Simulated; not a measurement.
Records of electronic-structure calculations.

### 1T-NiTe2 monolayer in a perpendicular field

The cell holds 3 atoms: 2 Te and 1 Ni. Cell: a = 3.669 Å, b = 3.669 Å, c = 20.869 Å, α = 90.0°, β = 90.0°, γ = 120.0°. Vacuum lies along c.

```yaml
method: plane-wave DFT, PBE-D3(BJ), built-in PAW (and 2 further levels or steps)
program: unnamed code
settings_of_one_run: cutoff 420 eV, 12×12×1 k-mesh, smearing width 0.02585 eV, 1 layers, stack 1T-NiTe2 monolayer
cost: 9 runs, 4 min in all on 2 threads of Intel Xeon Platinum 8259CL at 2.50GHz (Skylake/Cascade Lake), shared host (the runs of this entry)
notes: This run has no spin polarisation, although Ni can carry a moment. The program’s warnings: xc potential rough in thin density. The main runs have no spin polarisation; a magnetic state could lie lower and would change these results. Spin-orbit coupling is left out, which matters for the bands of elements this heavy.
gap_without_field: none
work_function_upper_face: 4.47 eV
equivalent_conductor_thickness_atoms_held: 5.78 Å
equivalent_conductor_thickness_atoms_relaxed: 5.78 Å
```

The induced dipole equals that of a perfect conductor 5.78 Å thick, while the outer atoms lie 2.87 Å apart. There is no gap over 0.03 eV, with or without the field.

[Logs are printed without paths, hosts, clocks, repeated set-up lines and the standing remarks that a program may print on its own settings, such as how far it seeks lower states.]

[Hosts, paths, dates, database ids (printed as entryN), source tags and the programs' standing remarks are cut or masked in the printed files.]

[Maps of the electrostatic potential energy from the program leave out the sawtooth potential of an applied field or a dipole correction, so their vacuum need not be flat; planar profiles and work functions include it.]
